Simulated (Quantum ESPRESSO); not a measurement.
# Band extrema and thermoelectric coefficients of ZnSe, part 4 of 6

Wanted: the gap, valleys, effective masses and constant-relaxation-time transport of ZnSe.

Quantum ESPRESSO 7.5; DFT PBEsol, scalar-relativistic, plane waves, GBRV ultrasoft pseudopotentials.

So far, gap on the ground-state mesh (eV): step 2 (a first look on a coarse mesh) 1.16; step 3 (relaxation) 1.24. The relaxed cell has a = 5.628 Å (conventional setting).

### Step 5. Bands over the whole zone

Transport needs the bands over the whole zone. They are solved at fixed density on 18×18×18 points, with empty bands.

Contents of nscf.in:

```
&control
  verbosity = 'high'
   calculation = 'nscf'
   prefix = 'x'
   outdir = './tmp'
   pseudo_dir = './pseudo'
/
&system
  nbnd = 21
   ibrav = 0
   nat = 2
   ntyp = 2
   ecutwfc = 45.0
   ecutrho = 270.0
   occupations = 'fixed'
/
&electrons
  diago_full_acc = .true.
  diago_thr_init = 1.0d-9
   conv_thr = 1.0d-12
   mixing_beta = 0.7
   electron_maxstep = 100
/
ATOMIC_SPECIES
 Se     78.9710  Se.upf
 Zn     65.3800  Zn.upf
CELL_PARAMETERS angstrom
     0.000000000    2.814095218    2.814095218
     2.814095218    0.000000000    2.814095218
     2.814095218    2.814095218    0.000000000
ATOMIC_POSITIONS crystal
 Se     0.000000000   0.000000000   0.000000000
 Zn     0.250000000   0.250000000   0.250000000
K_POINTS automatic
 18 18 18 0 0 0
```

The run is started by

```console
$ OMP_NUM_THREADS=1 mpirun -n 4 pw.x -nk 4 -in nscf.in > nscf.out
```

Log:

```text
[banner, memory and clock lines left out]
Program PWSCF v.7.5

     Atomic positions and unit cell read from directory:
     ./tmp/x.save/

     Message from routine setup:
     using ibrav=0 with symmetry is DISCOURAGED, use correct ibrav instead

     G-vector sticks info

     bravais-lattice index     =            0
     lattice parameter (alat)  =       7.5206  a.u.
     unit-cell volume          =     300.7758 (a.u.)^3
     number of atoms/cell      =            2
     number of atomic types    =            2
     number of electrons       =        26.00
     number of Kohn-Sham states=           21
     kinetic-energy cutoff     =      45.0000  Ry
     charge density cutoff     =     270.0000  Ry
     Exchange-correlation= SLA  PW   PSX  PSC
                           (   1   4  10   8   0   0   0)

     celldm(1)=   7.520603  celldm(2)=   0.000000  celldm(3)=   0.000000
     celldm(4)=   0.000000  celldm(5)=   0.000000  celldm(6)=   0.000000

     crystal axes: (cart. coord. in units of alat)
               a(1) = (   0.000000   0.707107   0.707107 )
               a(2) = (   0.707107   0.000000   0.707107 )
               a(3) = (   0.707107   0.707107   0.000000 )

     reciprocal axes: (cart. coord. in units 2 pi/alat)
               b(1) = ( -0.707107  0.707107  0.707107 )
               b(2) = (  0.707107 -0.707107  0.707107 )
               b(3) = (  0.707107  0.707107 -0.707107 )

     PseudoPot. # 1 for Se read from file:
     ./pseudo/Se.upf
     Pseudo is Ultrasoft + core correction, Zval =  6.0
     Using radial grid of  877 points,  6 beta functions with:
                l(1) =   0
                l(2) =   0
                l(3) =   1
                l(4) =   1
                l(5) =   2
                l(6) =   2
     Q(r) pseudized with  8 coefficients,  rinner =    1.300   1.300   1.300
                                                       1.300   1.300

     PseudoPot. # 2 for Zn read from file:
     ./pseudo/Zn.upf
     Pseudo is Ultrasoft, Zval = 20.0
     Using radial grid of  943 points,  6 beta functions with:
                l(1) =   0
                l(2) =   0
                l(3) =   1
                l(4) =   1
                l(5) =   2
                l(6) =   2
     Q(r) pseudized with  8 coefficients,  rinner =    1.100   1.100   1.100
                                                       1.100   1.100

     atomic species   valence    mass     pseudopotential
     Se                6.00    78.97100     Se( 1.00)
     Zn               20.00    65.38000     Zn( 1.00)

     24 Sym. Ops. (no inversion) found

   Cartesian axes

     site n.     atom                  positions (alat units)
         1        Se     tau(   1) = (   0.0000000   0.0000000   0.0000000  )
         2        Zn     tau(   2) = (   0.3535534   0.3535534   0.3535534  )

   Crystallographic axes

     site n.     atom                  positions (cryst. coord.)
         1        Se     tau(   1) = (  0.0000000  0.0000000  0.0000000  )
         2        Zn     tau(   2) = (  0.2500000  0.2500000  0.2500000  )

     number of k points=   195
                       cart. coord. in units 2pi/alat
        k(    1) = (   0.0000000   0.0000000   0.0000000), wk =   0.0003429
        k(    2) = (   0.0392837   0.0392837  -0.0392837), wk =   0.0027435
        k(    3) = (   0.0785674   0.0785674  -0.0785674), wk =   0.0027435
        k(    4) = (   0.1178511   0.1178511  -0.1178511), wk =   0.0027435
        k(    5) = (   0.1571348   0.1571348  -0.1571348), wk =   0.0027435
        k(    6) = (   0.1964186   0.1964186  -0.1964186), wk =   0.0027435
        [...]

                       cryst. coord.
        k(    1) = (   0.0000000   0.0000000   0.0000000), wk =   0.0003429
        k(    2) = (  -0.0000000  -0.0000000   0.0555556), wk =   0.0027435
        k(    3) = (  -0.0000000  -0.0000000   0.1111111), wk =   0.0027435
        k(    4) = (   0.0000000   0.0000000   0.1666667), wk =   0.0027435
        k(    5) = (  -0.0000000  -0.0000000   0.2222222), wk =   0.0027435
        k(    6) = (  -0.0000000  -0.0000000   0.2777778), wk =   0.0027435
        [...]

     Dense  grid:    22419 G-vectors     FFT dimensions: (  40,  40,  40)

     Smooth grid:    12195 G-vectors     FFT dimensions: (  36,  36,  36)

     Dynamical RAM for                 wfc:       0.49 MB

     Dynamical RAM for     wfc (w. buffer):       0.49 MB

     Dynamical RAM for           str. fact:       0.68 MB

     Dynamical RAM for           local pot:       0.00 MB

     Dynamical RAM for          nlocal pot:       0.84 MB

     Dynamical RAM for                qrad:       2.64 MB

     Dynamical RAM for          rho,v,vnew:       2.49 MB

     Dynamical RAM for           G-vectors:       1.38 MB

     Dynamical RAM for          h,s,v(r/c):       0.08 MB

     Dynamical RAM for          <psi|beta>:       0.01 MB

     Dynamical RAM for                 psi:       0.98 MB

     Dynamical RAM for                hpsi:       0.98 MB

     Dynamical RAM for                spsi:       0.98 MB

     Dynamical RAM for      wfcinit/wfcrot:       0.99 MB

     Dynamical RAM for           addusdens:      16.25 MB

     The potential is recalculated from file :
     ./tmp/x.save/charge-density

     Starting wfcs are   17 randomized atomic wfcs +    4 random wfcs

     Band Structure Calculation
     Davidson diagonalization with overlap

     Computing kpt #:     1  of    49 on this pool

     Computing kpt #:     2  of    49 on this pool

     Computing kpt #:     3  of    49 on this pool

     Computing kpt #:     4  of    49 on this pool

     Computing kpt #:     5  of    49 on this pool

     Computing kpt #:     6  of    49 on this pool

     Computing kpt #:     7  of    49 on this pool

     Computing kpt #:     8  of    49 on this pool

     Computing kpt #:     9  of    49 on this pool

     Computing kpt #:    10  of    49 on this pool

     Computing kpt #:    11  of    49 on this pool

     Computing kpt #:    12  of    49 on this pool

     Computing kpt #:    13  of    49 on this pool

     Computing kpt #:    14  of    49 on this pool

     Computing kpt #:    15  of    49 on this pool

     Computing kpt #:    16  of    49 on this pool

[...]
Computing kpt #:    42  of    49 on this pool

     Computing kpt #:    43  of    49 on this pool

     Computing kpt #:    44  of    49 on this pool

     Computing kpt #:    45  of    49 on this pool

     Computing kpt #:    46  of    49 on this pool

     Computing kpt #:    47  of    49 on this pool

     Computing kpt #:    48  of    49 on this pool

     Computing kpt #:    49  of    49 on this pool

     ethr =  1.00E-09,  avg # of iterations = 37.8

     End of band structure calculation

          k = 0.0000 0.0000 0.0000 (  1471 PWs)   bands (ev):

  -118.4569 -72.7846 -72.7846 -72.7846  -6.9238  -0.1305  -0.1305  -0.1305
     0.2615   0.2615   6.5075   6.5075   6.5075   7.7518  12.2372  12.2372
    12.2372  16.3203  18.0074  18.0074  19.4523

          k = 0.0393 0.0393-0.0393 (  1471 PWs)   bands (ev):

  -118.4569 -72.7846 -72.7846 -72.7846  -6.9024  -0.1301  -0.1270  -0.1270
     0.2611   0.2611   6.0927   6.4733   6.4733   8.1043  12.1957  12.2954
    12.2954  16.5416  17.7135  17.7135  19.2349

          k = 0.0786 0.0786-0.0786 (  1504 PWs)   bands (ev):

  -118.4570 -72.7849 -72.7847 -72.7847  -6.8396  -0.1276  -0.1171  -0.1171
     0.2600   0.2600   5.3426   6.3783   6.3783   8.6434  12.1619  12.4515
    12.4515  17.0715  17.2549  17.2549  18.8705

          k = 0.1179 0.1179-0.1179 (  1525 PWs)   bands (ev):

  -118.4570 -72.7849 -72.7848 -72.7848  -6.7403  -0.1185  -0.1026  -0.1026
     0.2593   0.2593   4.5390   6.2414   6.2414   9.0319  12.3097  12.6534
    12.6534  16.9291  16.9291  17.4037  18.9795

     [... levels at further points cut ...]
          k =-0.7071 0.3143-0.0000 (  1552 PWs)   bands (ev):

  -118.4570 -72.7851 -72.7850 -72.7849  -5.7987  -0.0170   0.0890   0.2061
     0.2441   0.5739   1.6779   3.6375   3.7145  11.6764  11.9863  13.6430
    14.2364  18.2782  20.4044  20.5752  21.2754

     highest occupied, lowest unoccupied level (ev):     6.5075    7.7518

     XML data file, pseudopotentials, collected wavefunctions
```

It took 31 s on 4 MPI ranks of Arm Neoverse V1, shared host; peak memory 0.08 GiB; 2.1 min of CPU time.

This step gave:

```
gap on the band mesh : 1.244 eV
```

### Step 6. Bands along a path

Eigenvalues along a path through the zone show the dispersion between the points of the mesh.

A path through the symmetry points, for the eye.

bands.in, as its differences from nscf.in of step 5:

```diff
@@ -2,3 +2,3 @@
   verbosity = 'high'
-   calculation = 'nscf'
+   calculation = 'bands'
    prefix = 'x'
@@ -33,3 +33,12 @@
  Zn     0.250000000   0.250000000   0.250000000
-K_POINTS automatic
- 18 18 18 0 0 0
+K_POINTS crystal
+ 50
+   0.000000000  0.000000000  0.000000000 1
+  -0.062500000 -0.062500000  0.000000000 1
+  -0.125000000 -0.125000000  0.000000000 1
+  -0.187500000 -0.187500000  0.000000000 1
+  -0.250000000 -0.250000000  0.000000000 1
+  -0.312500000 -0.312500000  0.000000000 1
+  -0.375000000 -0.375000000  0.000000000 1
+  -0.437500000 -0.437500000  0.000000000 1
+      [... 42 more points cut here ...]
```

The run is started by

```console
$ OMP_NUM_THREADS=1 mpirun -n 4 pw.x -nk 4 -in bands.in > bands.out
```

Log:

```text
[banner, memory and clock lines left out]
Program PWSCF v.7.5

     Atomic positions and unit cell read from directory:
     ./tmp/x.save/

     Message from routine setup:
     using ibrav=0 with symmetry is DISCOURAGED, use correct ibrav instead

     G-vector sticks info

     bravais-lattice index     =            0
     lattice parameter (alat)  =       7.5206  a.u.
     unit-cell volume          =     300.7758 (a.u.)^3
     number of atoms/cell      =            2
     number of atomic types    =            2
     number of electrons       =        26.00
     number of Kohn-Sham states=           21
     kinetic-energy cutoff     =      45.0000  Ry
     charge density cutoff     =     270.0000  Ry
     Exchange-correlation= SLA  PW   PSX  PSC
                           (   1   4  10   8   0   0   0)

     celldm(1)=   7.520603  celldm(2)=   0.000000  celldm(3)=   0.000000
     celldm(4)=   0.000000  celldm(5)=   0.000000  celldm(6)=   0.000000

     crystal axes: (cart. coord. in units of alat)
               a(1) = (   0.000000   0.707107   0.707107 )
               a(2) = (   0.707107   0.000000   0.707107 )
               a(3) = (   0.707107   0.707107   0.000000 )

     reciprocal axes: (cart. coord. in units 2 pi/alat)
               b(1) = ( -0.707107  0.707107  0.707107 )
               b(2) = (  0.707107 -0.707107  0.707107 )
               b(3) = (  0.707107  0.707107 -0.707107 )

     PseudoPot. # 1 for Se read from file:
     ./pseudo/Se.upf
     Pseudo is Ultrasoft + core correction, Zval =  6.0
     Using radial grid of  877 points,  6 beta functions with:
                l(1) =   0
                l(2) =   0
                l(3) =   1
                l(4) =   1
                l(5) =   2
                l(6) =   2
     Q(r) pseudized with  8 coefficients,  rinner =    1.300   1.300   1.300
                                                       1.300   1.300

     PseudoPot. # 2 for Zn read from file:
     ./pseudo/Zn.upf
     Pseudo is Ultrasoft, Zval = 20.0
     Using radial grid of  943 points,  6 beta functions with:
                l(1) =   0
                l(2) =   0
                l(3) =   1
                l(4) =   1
                l(5) =   2
                l(6) =   2
     Q(r) pseudized with  8 coefficients,  rinner =    1.100   1.100   1.100
                                                       1.100   1.100

     atomic species   valence    mass     pseudopotential
     Se                6.00    78.97100     Se( 1.00)
     Zn               20.00    65.38000     Zn( 1.00)

     24 Sym. Ops. (no inversion) found

   Cartesian axes

     site n.     atom                  positions (alat units)
         1        Se     tau(   1) = (   0.0000000   0.0000000   0.0000000  )
         2        Zn     tau(   2) = (   0.3535534   0.3535534   0.3535534  )

   Crystallographic axes

     site n.     atom                  positions (cryst. coord.)
         1        Se     tau(   1) = (  0.0000000  0.0000000  0.0000000  )
         2        Zn     tau(   2) = (  0.2500000  0.2500000  0.2500000  )

     number of k points=    50
                       cart. coord. in units 2pi/alat
        k(    1) = (   0.0000000   0.0000000   0.0000000), wk =   0.0400000
        k(    2) = (   0.0000000   0.0000000  -0.0883883), wk =   0.0400000
        k(    3) = (   0.0000000   0.0000000  -0.1767767), wk =   0.0400000
        k(    4) = (  -0.0000000   0.0000000  -0.2651650), wk =   0.0400000
        k(    5) = (   0.0000000   0.0000000  -0.3535534), wk =   0.0400000
        k(    6) = (   0.0000000  -0.0000000  -0.4419417), wk =   0.0400000
        [...]

                       cryst. coord.
        k(    1) = (   0.0000000   0.0000000   0.0000000), wk =   0.0400000
        k(    2) = (  -0.0625000  -0.0625000   0.0000000), wk =   0.0400000
        k(    3) = (  -0.1250000  -0.1250000   0.0000000), wk =   0.0400000
        k(    4) = (  -0.1875000  -0.1875000   0.0000000), wk =   0.0400000
        k(    5) = (  -0.2500000  -0.2500000   0.0000000), wk =   0.0400000
        k(    6) = (  -0.3125000  -0.3125000   0.0000000), wk =   0.0400000
        [...]

     Dense  grid:    22419 G-vectors     FFT dimensions: (  40,  40,  40)

     Smooth grid:    12195 G-vectors     FFT dimensions: (  36,  36,  36)

     Dynamical RAM for                 wfc:       0.49 MB

     Dynamical RAM for     wfc (w. buffer):       0.49 MB

     Dynamical RAM for           str. fact:       0.68 MB

     Dynamical RAM for           local pot:       0.00 MB

     Dynamical RAM for          nlocal pot:       0.84 MB

     Dynamical RAM for                qrad:       2.64 MB

     Dynamical RAM for          rho,v,vnew:       2.49 MB

     Dynamical RAM for           G-vectors:       1.38 MB

     Dynamical RAM for          h,s,v(r/c):       0.08 MB

     Dynamical RAM for          <psi|beta>:       0.01 MB

     Dynamical RAM for                 psi:       0.98 MB

     Dynamical RAM for                hpsi:       0.98 MB

     Dynamical RAM for                spsi:       0.98 MB

     Dynamical RAM for      wfcinit/wfcrot:       0.99 MB

     Dynamical RAM for           addusdens:      16.25 MB

     The potential is recalculated from file :
     ./tmp/x.save/charge-density

     Starting wfcs are   17 randomized atomic wfcs +    4 random wfcs

     Band Structure Calculation
     Davidson diagonalization with overlap

     Computing kpt #:     1  of    13 on this pool

     Computing kpt #:     2  of    13 on this pool

     Computing kpt #:     3  of    13 on this pool

     Computing kpt #:     4  of    13 on this pool

     Computing kpt #:     5  of    13 on this pool

     Computing kpt #:     6  of    13 on this pool

     Computing kpt #:     7  of    13 on this pool

     Computing kpt #:     8  of    13 on this pool

     Computing kpt #:     9  of    13 on this pool

     Computing kpt #:    10  of    13 on this pool

     Computing kpt #:    11  of    13 on this pool

     Computing kpt #:    12  of    13 on this pool

     Computing kpt #:    13  of    13 on this pool

     ethr =  1.00E-09,  avg # of iterations = 36.7

     End of band structure calculation

          k = 0.0000 0.0000 0.0000 (  1471 PWs)   bands (ev):

  -118.4569 -72.7846 -72.7846 -72.7846  -6.9238  -0.1305  -0.1305  -0.1305
     0.2615   0.2615   6.5075   6.5075   6.5075   7.7518  12.2372  12.2372
    12.2372  16.3203  18.0074  18.0074  19.4523

          k = 0.0000 0.0000-0.0884 (  1487 PWs)   bands (ev):

  -118.4569 -72.7847 -72.7846 -72.7846  -6.8877  -0.1339  -0.1226  -0.1226
     0.2580   0.2634   5.9799   6.3830   6.3830   8.3163  11.9968  12.4223
    12.4223  16.6637  17.1659  18.0631  19.5941

          k = 0.0000 0.0000-0.1768 (  1515 PWs)   bands (ev):

  -118.4570 -72.7849 -72.7847 -72.7847  -6.7826  -0.1425  -0.0993  -0.0993
     0.2489   0.2690   5.1491   6.0590   6.0590   9.2250  11.4596  12.9285
    12.9285  15.8624  17.6784  18.2293  20.0188

          k =-0.0000 0.0000-0.2652 (  1523 PWs)   bands (ev):

  -118.4570 -72.7849 -72.7848 -72.7848  -6.6187  -0.1512  -0.0622  -0.0622
     0.2378   0.2773   4.3291   5.6345   5.6345  10.0405  10.8656  13.6574
    13.6574  14.9493  18.5037  18.9230  20.7231

     [... levels at further points cut ...]
          k = 0.0000 0.0000-0.7071 (  1524 PWs)   bands (ev):

  -118.4570 -72.7850 -72.7849 -72.7849  -5.8041  -0.1185   0.1366   0.1366
     0.3129   0.4441   1.6262   4.2204   4.2204   9.3005   9.8785  17.2522
    17.8268  17.8268  20.5238  20.9958  20.9958

     XML data file, pseudopotentials, collected wavefunctions
```

Run time: 8.4 s. Hardware: 4 MPI ranks; peak memory 0.08 GiB.

The electronic bands at the labelled points (eV, zero at the Fermi or highest occupied level of the dense run; v1 is the highest filled band, c1 the lowest empty one):

```
    point     v3     v2     v1    c1    c2     c3     c4
        Γ   0.00   0.00   0.00  1.24  5.73   5.73   5.73
  halfway  -2.95  -1.31  -1.31  3.82  3.97   8.02   8.02
        X  -4.88  -2.29  -2.29  2.79  3.37  10.74  11.32
  halfway  -4.87  -2.69  -2.18  3.09  3.98   9.96  10.54
        U  -4.86  -3.24  -1.88  3.45  5.57   8.99   9.28
jump to K  -4.86  -3.24  -1.88  3.45  5.57   8.99   9.28
  halfway  -3.43  -1.83  -0.52  3.79  5.88   6.56   6.63
        Γ   0.00   0.00   0.00  1.24  5.73   5.73   5.73
  halfway  -3.14  -0.50  -0.50  2.70  6.38   6.38   6.51
        L  -5.42  -0.91  -0.91  2.48  6.31   6.31   8.45
  halfway  -5.06  -2.52  -1.54  4.22  5.41   7.39   8.63
        W  -4.83  -2.89  -2.81  5.36  5.61   6.91   7.58
  halfway  -4.86  -2.60  -2.56  3.71  4.24   9.21   9.28
        X  -4.88  -2.29  -2.29  2.79  3.37  10.74  11.32
```

The electronic bands as a text plot (rows in eV, shown from -5.4 to 5.7 only):

```
    5.5 |++               +      ++++++++++          +++++++
    5.0 |  ++            +                              ++ ++
    4.6 |    +                                         +    +
    4.1 |     ++++     ++   ++++                      +      ++
    3.6 |    +++  +++ +   ++    +                    +       + ++
    3.2 |       +++  + +++       ++                 +         ++
    2.7 |  ++      ++++            ++      ++++++ ++            +
    2.2 |                                ++      +
    1.8 | +                          +  +
    1.3 |+                            ++
    0.9 |
    0.4 |
   -0.1 |**                      **********
   -0.5 | ***                   *  ***  *  ****
   -1.0 |    *              **** **            ******
   -1.5 |  ** **           *       **    **         ***
   -1.9 |       ***     ***     *                    * *
   -2.4 |    *     *****      ** **        *          * **   ****
   -2.9 |     **       **   **                         ******
   -3.3 |                ***    *           *
   -3.8 |       **                           **
   -4.3 |         *           **
   -4.7 |          ***********                 *       **********
   -5.2 |                                       *******
         Γ           X  U|K            Γ         L        W     X
```

On this path the gap is direct, 1.24 eV, with the valence top at Γ and the conduction bottom at Γ.

(Continued in part 5 of 6.)

[Launcher and loader lines and one remark on files are left out of these logs.]

[Logs are printed without paths, hosts, clocks, repeated set-up lines and the standing remarks that a program may print on its own settings, such as how far it seeks lower states.]

[Hosts, paths, dates, database ids (printed as entryN), source tags and the programs' standing remarks are cut or masked in the printed files.]
